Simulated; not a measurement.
## SnO2 monolayer (2H): optical mode 6 A1' to A1 against strain, fitted and tested on a withheld row

System: SnO2 monolayer (2H), 1 Sn and 2 O in the cell. From the study “SnO2 monolayer (2H) under uniaxial strain along a, the zigzag direction, with the width clamped”.

Method: DFT PBE, scalar-relativistic, plane waves, PAW; PAW set soft_1. Settings shared by all rows: cutoff 420 eV. The width is clamped, so the contraction across the strain that a free sheet shows is left out. These are harmonic frequencies at zero temperature: anharmonic shifts, linewidths and thermal expansion are left out. Spin-orbit coupling is left out, which can matter for the heavy elements here. The starting cell was built on a prototype and not taken from a measurement. Only the zone centre was solved, so an instability at another wavevector cannot show here. In a sheet the LO-TO splitting vanishes at the zone centre, so no such term is missing here.

Optical modes are counted from below at rest and tracked from member to member by their patterns, and modes that stay within 0.3 cm⁻¹ of each other stand once; imaginary frequencies occur in the series; the cell is clamped and the atoms are relaxed.

Computed values, one withheld:

```
strain (%)  optical mode 6 A1' to A1 (cm⁻¹)
        -3                           623.20
        -2                           622.09
        -1                           620.90
         0                                ?
         1                           618.40
         2                           617.10
         3                           615.74
         4                           614.32
         5                           612.89
```

**Question.** What optical mode 6 A1' to A1 should the row at strain = 0 % hold? Fit a suitable law to the other rows.

**Law.** A mode that keeps its pattern shifts smoothly with strain, linearly at first; a cubic holds the slope and its change. In symbols, ω = c0 + c1 x + c2 x² + c3 x³, x in %, with optical mode 6 A1' to A1 in cm⁻¹.

**Fit.** Least squares on 8 rows gives c0 = 619.681, c1 = -1.248, c2 = -0.023631 and c3 = 3.0035e-4.

```
strain (%)  computed      fit  computed − fit
        -3    623.20  623.204          -0.004
        -2    622.09  622.080           0.010
        -1    620.90  620.905          -0.005
         1    618.40  618.410          -0.010
         2    617.10  617.093           0.007
         3    615.74  615.732           0.008
         4    614.32  614.330          -0.010
         5    612.89  612.888           0.002
```

At zero strain the mode shifts by -1.25 cm⁻¹, or -0.201 %, for each percent of strain.

**Prediction.** At strain = 0 % the law predicts 619.681 cm⁻¹. The computed value is 619.65 cm⁻¹, 0.031 below the prediction (under 0.1 % of it). The row lies between fitted rows, so this is an interpolation. The miss is 4.1 times the rms residual of the fit, 0.008.

Wall times in the study that this comes from, which may hold more runs than are used here (PBE, SnO2, 3 atoms, cutoff 420 eV), all on 4 threads of Arm Neoverse V1, shared host:

| run | k-mesh | runs | wall time |
| --- | --- | --- | --- |
| cell relaxation | 15×15×1 | 1 | 37 s |
| cell relaxation | 12×12×1 | 2 | 6.3 to 9.5 s each |
| DFPT phonons | 12×12×1 | 9 | 36 to 50 s each |
| relaxation of atoms | 12×12×1 | 8 | 19 to 24 s each |

[Logs are printed without paths, hosts, clocks, repeated set-up lines and the standing remarks that a program may print on its own settings, such as how far it seeks lower states.]

[Hosts, paths, dates, database ids (printed as entryN), source tags and the programs' standing remarks are cut or masked in the printed files.]
